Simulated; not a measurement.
# A breaking trace: apex to apex contact, between Pb (111) faces with pyramids, part 4 of 7

Wanted: the geometry, energy and conductance at each step of a pull.

DFT PBE, plane waves, PAW; relaxation of a junction, electrodes held but for their tips (the session's first sound run).

So far, conductance of the junction (G₀): step 3 (the open system, displacement 0 Å) 0.369; step 5 (displacement 0.3 Å) 0.195.

**7. Transmission between the leads, displacement 0.6 Å**

This step: DFT PBE, plane waves, PAW; transmission of a junction between electrodes.

The transmission is computed for this geometry in the same way.

Input file input.yaml:

```yaml
crystal:
  lattice:
    - [10.6702413281, 0.0, 0.0]
    - [5.3351206641, 9.2407000546, 0.0]
    - [0.0, 0.0, 29.5311490251]
  atoms:
    - { symbol: Pb, position: [0.722222222, 0.722222222, -3.0e-10] }
    - { symbol: Pb, position: [0.722222222, 0.055555556, -3.0e-10] }
    - { symbol: Pb, position: [0.722222222, 0.388888889, -3.0e-10] }
    - { symbol: Pb, position: [0.055555556, 0.722222222, -3.0e-10] }
    - { symbol: Pb, position: [0.0555555557, 0.0555555557, -3.0e-10] }
    - { symbol: Pb, position: [0.0555555557, 0.3888888887, -3.0e-10] }
    - { symbol: Pb, position: [0.388888889, 0.722222222, -3.0e-10] }
    - { symbol: Pb, position: [0.3888888887, 0.0555555557, -3.0e-10] }
    - { symbol: Pb, position: [0.388888889, 0.388888889, -3.0e-10] }
    - { symbol: Pb, position: [0.8333333333, 0.8333333333, 0.0983392772] }
    - { symbol: Pb, position: [0.833333333, 0.166666667, 0.0983392772] }
    - { symbol: Pb, position: [0.833333333, 0.5, 0.0983392772] }
    - { symbol: Pb, position: [0.166666667, 0.833333333, 0.0983392772] }
    - { symbol: Pb, position: [0.1666666667, 0.1666666667, 0.0983392772] }
    - { symbol: Pb, position: [0.166666667, 0.5, 0.0983392772] }
    - { symbol: Pb, position: [0.5, 0.833333333, 0.0983392772] }
    - { symbol: Pb, position: [0.5, 0.166666667, 0.0983392772] }
    - { symbol: Pb, position: [0.5, 0.5, 0.0983392772] }
    - { symbol: Pb, position: [0.9444444443, 0.9444444443, 0.1966785542] }
    - { symbol: Pb, position: [0.944444444, 0.277777778, 0.1966785542] }
    - { symbol: Pb, position: [0.9444444443, 0.6111111113, 0.1966785542] }
    - { symbol: Pb, position: [0.277777778, 0.944444444, 0.1966785542] }
    - { symbol: Pb, position: [0.277777778, 0.277777778, 0.1966785542] }
    - { symbol: Pb, position: [0.277777778, 0.611111111, 0.1966785542] }
    - { symbol: Pb, position: [0.6111111113, 0.9444444443, 0.1966785542] }
    - { symbol: Pb, position: [0.611111111, 0.277777778, 0.1966785542] }
    - { symbol: Pb, position: [0.611111111, 0.611111111, 0.1966785542] }
    - { symbol: Pb, position: [0.3934050276, 0.3934050276, 0.2877196748] }
    - { symbol: Pb, position: [0.7131899448, 0.3934050276, 0.2877196748] }
    - { symbol: Pb, position: [0.3934050276, 0.7131899448, 0.2877196748] }
    - { symbol: Pb, position: [0.5, 0.5, 0.3689911533] }
    - { symbol: Pb, position: [0.5, 0.5, 0.5326695691] }
    - { symbol: Pb, position: [0.6065949724, 0.6065949724, 0.6139410476] }
    - { symbol: Pb, position: [0.2868100552, 0.6065949724, 0.6139410476] }
    - { symbol: Pb, position: [0.6065949724, 0.2868100552, 0.6139410476] }
    - { symbol: Pb, position: [0.388888889, 0.388888889, 0.7049821682] }
    - { symbol: Pb, position: [0.388888889, 0.722222222, 0.7049821682] }
    - { symbol: Pb, position: [0.3888888887, 0.0555555557, 0.7049821682] }
    - { symbol: Pb, position: [0.722222222, 0.388888889, 0.7049821682] }
    - { symbol: Pb, position: [0.722222222, 0.722222222, 0.7049821682] }
    - { symbol: Pb, position: [0.722222222, 0.055555556, 0.7049821682] }
    - { symbol: Pb, position: [0.0555555557, 0.3888888887, 0.7049821682] }
    - { symbol: Pb, position: [0.055555556, 0.722222222, 0.7049821682] }
    - { symbol: Pb, position: [0.0555555557, 0.0555555557, 0.7049821682] }
    - { symbol: Pb, position: [0.5, 0.5, 0.8033214452] }
    - { symbol: Pb, position: [0.5, 0.833333333, 0.8033214452] }
    - { symbol: Pb, position: [0.5, 0.166666667, 0.8033214452] }
    - { symbol: Pb, position: [0.833333333, 0.5, 0.8033214452] }
    - { symbol: Pb, position: [0.8333333333, 0.8333333333, 0.8033214452] }
    - { symbol: Pb, position: [0.833333333, 0.166666667, 0.8033214452] }
    - { symbol: Pb, position: [0.166666667, 0.5, 0.8033214452] }
    - { symbol: Pb, position: [0.166666667, 0.833333333, 0.8033214452] }
    - { symbol: Pb, position: [0.1666666667, 0.1666666667, 0.8033214452] }
    - { symbol: Pb, position: [0.611111111, 0.611111111, 0.9016607227] }
    - { symbol: Pb, position: [0.6111111113, 0.9444444443, 0.9016607227] }
    - { symbol: Pb, position: [0.611111111, 0.277777778, 0.9016607227] }
    - { symbol: Pb, position: [0.9444444443, 0.6111111113, 0.9016607227] }
    - { symbol: Pb, position: [0.9444444443, 0.9444444443, 0.9016607227] }
    - { symbol: Pb, position: [0.944444444, 0.277777778, 0.9016607227] }
    - { symbol: Pb, position: [0.277777778, 0.611111111, 0.9016607227] }
    - { symbol: Pb, position: [0.277777778, 0.944444444, 0.9016607227] }
    - { symbol: Pb, position: [0.277777778, 0.277777778, 0.9016607227] }
kpoints:
  mp_grid: { grid: [4, 4, 1] }
scf:
  occupations: { method: fermi_dirac, width: 0.1 }
hamiltonian:
  xc: pbe
output:
  transmission:
    leads: [[53, 0]]
    e_range: [-0.42, 0.42]
    de: 0.035
    kmesh: [4, 4]
  write_potential: true
  write_density: true
  volumetric_format: npy
```

On the command line:

```sh
dft run input.yaml --threads 16 --pin off --max-ram 61440MiB --backend cuda --events-out ev --progress --plain --runs-dir out --max-vram 78GiB
```

Numbers of over 12 decimals in the logs are rounded to 6 here.

Log:

```text
[...]
Crystal: 62 atoms, lattice volume = 2911.786 Å³
Basis set: ecut = 420 eV, 56865 PW (Γ)
Bands: 521, of which v1, the nominal top of the filled ones, is band 434 counted from 1 (433 counted from 0)
Symmetry: 12 space group operations
[...]
k-points: 4 of 16
[...]
transmission: 148 of 148 steps passed
[...]
SCF converged after 8 iterations
[...]
--- Transmission ---
  basis      : 859 plane waves across, 37 finite elements along
  points     : 4, standing for a mesh of 4 x 4
  on the GPU : 4 of these points
[...]
filled         : 7.8 meV under the level at which it is neutral
    channels       : 1.206250e1 a spin
[...]
junction   : crystal 0 to crystal 0, -1.45 to 25.18 Å
    transmission   : 1.143190e-1 a spin
[...]
resistance     : 1.1032e-1 Ω µm² beyond half of each lead's own
```

It took 2.4 min on 1 × NVIDIA GB200 with 16 threads of Arm Neoverse V2, shared host; peak memory 9.6 GiB.

The transmission, one spin by energy, zero at the Fermi level:

```
energy (eV)  transmission, one spin
     -0.420                   0.121
     -0.385                   0.122
     -0.350                   0.123
     -0.315                   0.124
     -0.280                   0.120
     -0.245                   0.118
     -0.210                   0.116
     -0.175                   0.110
     -0.140                   0.107
     -0.105                   0.107
     -0.070                   0.111
     -0.035                   0.115
      0.000                   0.114
      0.035                   0.116
      0.070                   0.120
      0.105                   0.120
      0.140                   0.120
      0.175                   0.127
      0.210                   0.130
      0.245                   0.132
      0.280                   0.137
      0.315                   0.143
      0.350                   0.150
      0.385                   0.158
      0.420                   0.165
```

The conductance is 0.114 G₀. The conductance is 0.58 times that of the last run that gave one. The lead's Hamiltonian steps by 73.2 meV, which the program calls too much for a lead. The largest term of the program's error estimate is 27 %, from the k-mesh.

**8. Relaxing the junction, displacement 0.9 Å**

This step: DFT PBE, plane waves, PAW; relaxation of a junction, electrodes held but for their tips.

The electrodes are moved to a displacement of 0.9 Å, starting from the last relaxed geometry, with the added length put in thirds behind each tip atom and into one gap between the tips; the free atoms then relax.

The cell differs from the one that the last finished run ended in (c 29.531 → 29.831 Å).

Input file input.yaml:

```yaml
crystal:
  lattice:
    - [10.6702413281, 0.0, 0.0]
    - [5.3351206641, 9.2407000546, 0.0]
    - [0.0, 0.0, 29.8311490251]
  atoms:
    - { symbol: Pb, position: [0.722222222, 0.722222222, 0.0] }
    - { symbol: Pb, position: [0.722222222, 0.055555556, 0.0] }
    - { symbol: Pb, position: [0.722222222, 0.388888889, 0.0] }
    - { symbol: Pb, position: [0.055555556, 0.722222222, 0.0] }
    - { symbol: Pb, position: [0.055555556, 0.055555556, 0.0] }
    - { symbol: Pb, position: [0.055555556, 0.388888889, 0.0] }
    - { symbol: Pb, position: [0.388888889, 0.722222222, 0.0] }
    - { symbol: Pb, position: [0.388888889, 0.055555556, 0.0] }
    - { symbol: Pb, position: [0.388888889, 0.388888889, 0.0] }
    - { symbol: Pb, position: [0.833333333, 0.833333333, 0.097350318] }
    - { symbol: Pb, position: [0.833333333, 0.166666667, 0.097350318] }
    - { symbol: Pb, position: [0.833333333, 0.5, 0.097350318] }
    - { symbol: Pb, position: [0.166666667, 0.833333333, 0.097350318] }
    - { symbol: Pb, position: [0.166666667, 0.166666667, 0.097350318] }
    - { symbol: Pb, position: [0.166666667, 0.5, 0.097350318] }
    - { symbol: Pb, position: [0.5, 0.833333333, 0.097350318] }
    - { symbol: Pb, position: [0.5, 0.166666667, 0.097350318] }
    - { symbol: Pb, position: [0.5, 0.5, 0.097350318] }
    - { symbol: Pb, position: [0.944444444, 0.944444444, 0.194700636] }
    - { symbol: Pb, position: [0.944444444, 0.277777778, 0.194700636] }
    - { symbol: Pb, position: [0.944444444, 0.611111111, 0.194700636] }
    - { symbol: Pb, position: [0.277777778, 0.944444444, 0.194700636] }
    - { symbol: Pb, position: [0.277777778, 0.277777778, 0.194700636] }
    - { symbol: Pb, position: [0.277777778, 0.611111111, 0.194700636] }
    - { symbol: Pb, position: [0.611111111, 0.944444444, 0.194700636] }
    - { symbol: Pb, position: [0.611111111, 0.277777778, 0.194700636] }
    - { symbol: Pb, position: [0.611111111, 0.611111111, 0.194700636] }
    - { symbol: Pb, position: [0.393405028, 0.393405028, 0.284826192] }
    - { symbol: Pb, position: [0.713189945, 0.393405028, 0.284826192] }
    - { symbol: Pb, position: [0.393405028, 0.713189945, 0.284826192] }
    - { symbol: Pb, position: [0.5, 0.5, 0.368632557] }
    - { symbol: Pb, position: [0.5, 0.5, 0.534017125] }
    - { symbol: Pb, position: [0.606594972, 0.606594972, 0.617823489] }
    - { symbol: Pb, position: [0.286810055, 0.606594972, 0.617823489] }
    - { symbol: Pb, position: [0.606594972, 0.286810055, 0.617823489] }
    - { symbol: Pb, position: [0.388888889, 0.388888889, 0.707949045] }
    - { symbol: Pb, position: [0.388888889, 0.722222222, 0.707949045] }
    - { symbol: Pb, position: [0.388888889, 0.055555556, 0.707949045] }
    - { symbol: Pb, position: [0.722222222, 0.388888889, 0.707949045] }
    - { symbol: Pb, position: [0.722222222, 0.722222222, 0.707949045] }
    - { symbol: Pb, position: [0.722222222, 0.055555556, 0.707949045] }
    - { symbol: Pb, position: [0.055555556, 0.388888889, 0.707949045] }
    - { symbol: Pb, position: [0.055555556, 0.722222222, 0.707949045] }
    - { symbol: Pb, position: [0.055555556, 0.055555556, 0.707949045] }
    - { symbol: Pb, position: [0.5, 0.5, 0.805299363] }
    - { symbol: Pb, position: [0.5, 0.833333333, 0.805299363] }
    - { symbol: Pb, position: [0.5, 0.166666667, 0.805299363] }
    - { symbol: Pb, position: [0.833333333, 0.5, 0.805299363] }
    - { symbol: Pb, position: [0.833333333, 0.833333333, 0.805299363] }
    - { symbol: Pb, position: [0.833333333, 0.166666667, 0.805299363] }
    - { symbol: Pb, position: [0.166666667, 0.5, 0.805299363] }
    - { symbol: Pb, position: [0.166666667, 0.833333333, 0.805299363] }
    - { symbol: Pb, position: [0.166666667, 0.166666667, 0.805299363] }
    - { symbol: Pb, position: [0.611111111, 0.611111111, 0.902649682] }
    - { symbol: Pb, position: [0.611111111, 0.944444444, 0.902649682] }
    - { symbol: Pb, position: [0.611111111, 0.277777778, 0.902649682] }
    - { symbol: Pb, position: [0.944444444, 0.611111111, 0.902649682] }
    - { symbol: Pb, position: [0.944444444, 0.944444444, 0.902649682] }
    - { symbol: Pb, position: [0.944444444, 0.277777778, 0.902649682] }
    - { symbol: Pb, position: [0.277777778, 0.611111111, 0.902649682] }
    - { symbol: Pb, position: [0.277777778, 0.944444444, 0.902649682] }
    - { symbol: Pb, position: [0.277777778, 0.277777778, 0.902649682] }
kpoints:
  mp_grid: { grid: [2, 2, 1] }
scf:
  occupations: { method: fermi_dirac, width: 0.1 }
hamiltonian:
  xc: pbe
relax:
  constraints:
    - { sites: [0, 1, 2, 3, 4, 5, 6, 7, 8, 9, 10, 11, 12, 13, 14, 15, 16, 17, 18, 19, 20, 21, 22, 23, 24, 25, 26, 35, 36, 37, 38, 39, 40, 41, 42, 43, 44, 45, 46, 47, 48, 49, 50, 51, 52, 53, 54, 55, 56, 57, 58, 59, 60, 61] }
  f_tol: 0.05
  max_steps: 45
```

Log:

```text
[...]
Crystal: 62 atoms, lattice volume = 2941.366 Å³
Basis set: ecut = 420 eV, 57441 PW (Γ), exchange–correlation on 144×144×400 points (8 copies of the dense FFT grid, shifted against one another)
Bands: 521, of which v1, the nominal top of the filled ones, is band 434 counted from 1 (433 counted from 0)
Symmetry: 12 space group operations
[...]
k-points: 2 of 4
[...]
- { symbol: Pb, position: [0.055556, 0.388889, -3.3870965631247375e-10] }
    - { symbol: Pb, position: [0.388889, 0.722222222, -3.3870965631247375e-10] }
    - { symbol: Pb, position: [0.388889, 0.055556, -3.3870965631247375e-10] }
    - { symbol: Pb, position: [0.388889, 0.388889, -3.3870965631247375e-10] }
[...]
- { symbol: Pb, position: [0.944444, 0.277778, 0.902650] }
    - { symbol: Pb, position: [0.277778, 0.611111111, 0.902650] }
    - { symbol: Pb, position: [0.277777778, 0.944444, 0.902650] }
    - { symbol: Pb, position: [0.277778, 0.277777778, 0.902650] }
[key lines of the parts left out:]
SCF converged after 4 iterations
```

Wall time 3.1 s (1 × NVIDIA GB200 with 16 threads); peak memory 1.8 GiB.

Relaxation path:

```
step  energy less that of the first step (eV)  largest force component (eV/Å)
   1                                   0.0000                          0.4978
   2                                  -0.0574                          0.0404
   3                                  -0.0574                          0.0403
```

The run keeps the 12 symmetry operations that it works with, so distortions that break them were not tested.

The atoms that moved most (Å):

```
atom     dx     dy      dz  length
Pb31  0.000  0.000  -0.105   0.105
Pb32  0.000  0.000   0.105   0.105
```

The largest force component on a free atom ends at 0.040 eV/Å, under the limit of 0.05. The apex atoms end 5.14 Å apart.

**9. The open system, displacement 0.9 Å**

This step: DFT PBE, plane waves, PAW; transmission of a junction between electrodes.

The transmission is computed for this geometry in the same way.

Input file input.yaml:

```yaml
crystal:
  lattice:
    - [10.6702413281, 0.0, 0.0]
    - [5.3351206641, 9.2407000546, 0.0]
    - [0.0, 0.0, 29.8311490251]
  atoms:
    - { symbol: Pb, position: [0.722222222, 0.722222222, -3.0e-10] }
    - { symbol: Pb, position: [0.722222222, 0.055555556, -3.0e-10] }
    - { symbol: Pb, position: [0.722222222, 0.388888889, -3.0e-10] }
    - { symbol: Pb, position: [0.055555556, 0.722222222, -3.0e-10] }
    - { symbol: Pb, position: [0.0555555557, 0.0555555557, -3.0e-10] }
    - { symbol: Pb, position: [0.0555555557, 0.3888888887, -3.0e-10] }
    - { symbol: Pb, position: [0.388888889, 0.722222222, -3.0e-10] }
    - { symbol: Pb, position: [0.3888888887, 0.0555555557, -3.0e-10] }
    - { symbol: Pb, position: [0.388888889, 0.388888889, -3.0e-10] }
    - { symbol: Pb, position: [0.8333333333, 0.8333333333, 0.0973503182] }
    - { symbol: Pb, position: [0.833333333, 0.166666667, 0.0973503182] }
    - { symbol: Pb, position: [0.833333333, 0.5, 0.0973503182] }
    - { symbol: Pb, position: [0.166666667, 0.833333333, 0.0973503182] }
    - { symbol: Pb, position: [0.1666666667, 0.1666666667, 0.0973503182] }
    - { symbol: Pb, position: [0.166666667, 0.5, 0.0973503182] }
    - { symbol: Pb, position: [0.5, 0.833333333, 0.0973503182] }
    - { symbol: Pb, position: [0.5, 0.166666667, 0.0973503182] }
    - { symbol: Pb, position: [0.5, 0.5, 0.0973503182] }
    - { symbol: Pb, position: [0.9444444443, 0.9444444443, 0.1947006362] }
    - { symbol: Pb, position: [0.944444444, 0.277777778, 0.1947006362] }
    - { symbol: Pb, position: [0.9444444443, 0.6111111113, 0.1947006362] }
    - { symbol: Pb, position: [0.277777778, 0.944444444, 0.1947006362] }
    - { symbol: Pb, position: [0.277777778, 0.277777778, 0.1947006362] }
    - { symbol: Pb, position: [0.277777778, 0.611111111, 0.1947006362] }
    - { symbol: Pb, position: [0.6111111113, 0.9444444443, 0.1947006362] }
    - { symbol: Pb, position: [0.611111111, 0.277777778, 0.1947006362] }
    - { symbol: Pb, position: [0.611111111, 0.611111111, 0.1947006362] }
    - { symbol: Pb, position: [0.3934207631, 0.3934207631, 0.2847339358] }
    - { symbol: Pb, position: [0.7131584739, 0.3934207631, 0.2847339358] }
    - { symbol: Pb, position: [0.3934207631, 0.7131584739, 0.2847339358] }
    - { symbol: Pb, position: [0.5, 0.5, 0.3651101987] }
    - { symbol: Pb, position: [0.5, 0.5, 0.5375394826] }
    - { symbol: Pb, position: [0.6065792369, 0.6065792369, 0.6179157456] }
    - { symbol: Pb, position: [0.2868415261, 0.6065792369, 0.6179157456] }
    - { symbol: Pb, position: [0.6065792369, 0.2868415261, 0.6179157456] }
    - { symbol: Pb, position: [0.388888889, 0.388888889, 0.7079490452] }
    - { symbol: Pb, position: [0.388888889, 0.722222222, 0.7079490452] }
    - { symbol: Pb, position: [0.3888888887, 0.0555555557, 0.7079490452] }
    - { symbol: Pb, position: [0.722222222, 0.388888889, 0.7079490452] }
    - { symbol: Pb, position: [0.722222222, 0.722222222, 0.7079490452] }
    - { symbol: Pb, position: [0.722222222, 0.055555556, 0.7079490452] }
    - { symbol: Pb, position: [0.0555555557, 0.3888888887, 0.7079490452] }
    - { symbol: Pb, position: [0.055555556, 0.722222222, 0.7079490452] }
    - { symbol: Pb, position: [0.0555555557, 0.0555555557, 0.7079490452] }
    - { symbol: Pb, position: [0.5, 0.5, 0.8052993632] }
    - { symbol: Pb, position: [0.5, 0.833333333, 0.8052993632] }
    - { symbol: Pb, position: [0.5, 0.166666667, 0.8052993632] }
    - { symbol: Pb, position: [0.833333333, 0.5, 0.8052993632] }
    - { symbol: Pb, position: [0.8333333333, 0.8333333333, 0.8052993632] }
    - { symbol: Pb, position: [0.833333333, 0.166666667, 0.8052993632] }
    - { symbol: Pb, position: [0.166666667, 0.5, 0.8052993632] }
    - { symbol: Pb, position: [0.166666667, 0.833333333, 0.8052993632] }
    - { symbol: Pb, position: [0.1666666667, 0.1666666667, 0.8052993632] }
    - { symbol: Pb, position: [0.611111111, 0.611111111, 0.9026496817] }
    - { symbol: Pb, position: [0.6111111113, 0.9444444443, 0.9026496817] }
    - { symbol: Pb, position: [0.611111111, 0.277777778, 0.9026496817] }
    - { symbol: Pb, position: [0.9444444443, 0.6111111113, 0.9026496817] }
    - { symbol: Pb, position: [0.9444444443, 0.9444444443, 0.9026496817] }
    - { symbol: Pb, position: [0.944444444, 0.277777778, 0.9026496817] }
    - { symbol: Pb, position: [0.277777778, 0.611111111, 0.9026496817] }
    - { symbol: Pb, position: [0.277777778, 0.944444444, 0.9026496817] }
    - { symbol: Pb, position: [0.277777778, 0.277777778, 0.9026496817] }
kpoints:
  mp_grid: { grid: [4, 4, 1] }
scf:
  occupations: { method: fermi_dirac, width: 0.1 }
hamiltonian:
  xc: pbe
output:
  transmission:
    leads: [[53, 0]]
    e_range: [-0.42, 0.42]
    de: 0.035
    kmesh: [4, 4]
  write_potential: true
  write_density: true
  volumetric_format: npy
```

Log:

```text
[...]
Crystal: 62 atoms, lattice volume = 2941.366 Å³
Basis set: ecut = 420 eV, 57441 PW (Γ)
Bands: 521, of which v1, the nominal top of the filled ones, is band 434 counted from 1 (433 counted from 0)
Symmetry: 12 space group operations
[...]
k-points: 4 of 16
[...]
transmission: 152 of 152 steps passed
[...]
SCF converged after 8 iterations
[...]
--- Transmission ---
  basis      : 859 plane waves across, 38 finite elements along
  points     : 4, standing for a mesh of 4 x 4
  on the GPU : 4 of these points
[...]
filled         : 7.8 meV under the level at which it is neutral
    channels       : 1.206250e1 a spin
[...]
junction   : crystal 0 to crystal 0, -1.45 to 25.48 Å
    transmission   : 6.172238e-2 a spin
[...]
resistance     : 2.0512e-1 Ω µm² beyond half of each lead's own
```

Elapsed: 2.5 min, on 1 × NVIDIA GB200 with 16 threads; peak memory 9.8 GiB; 21 min of CPU time.

Transmission, one spin against energy, zero at the Fermi level:

energy (eV), transmission, one spin and a bar from the least value:
```
   -0.420     0.0648 ######
   -0.385     0.0656 #######
   -0.350     0.0663 #######
   -0.315     0.0666 #######
   -0.280     0.0645 ######
   -0.245     0.0631 #####
   -0.210     0.0620 ####
   -0.175     0.0589 #
   -0.140     0.0578 
   -0.105     0.0577 
   -0.070     0.0599 ##
   -0.035     0.0625 ####
    0.000     0.0617 ###
    0.035     0.0630 ####
    0.070     0.0656 #######
    0.105     0.0659 #######
    0.140     0.0655 #######
    0.175     0.0695 ##########
    0.210     0.0717 ############
    0.245     0.0731 #############
    0.280     0.0760 ###############
    0.315     0.0802 ###################
    0.350     0.0842 ######################
    0.385     0.0889 ##########################
    0.420     0.0938 ##############################
```

The conductance is 0.0617 G₀. The conductance is 0.54 times that of the last run that gave one. The lead's Hamiltonian steps by 72.1 meV, which the program calls too much for a lead. The largest term of the program's error estimate is 126 %, from band edges of the leads and from resonances.

[end of part 4 of 7]

[Logs are printed without paths, hosts, clocks, repeated set-up lines and the standing remarks that a program may print on its own settings, such as how far it seeks lower states.]

[Hosts, paths, dates, database ids (printed as entryN), source tags and the programs' standing remarks are cut or masked in the printed files.]
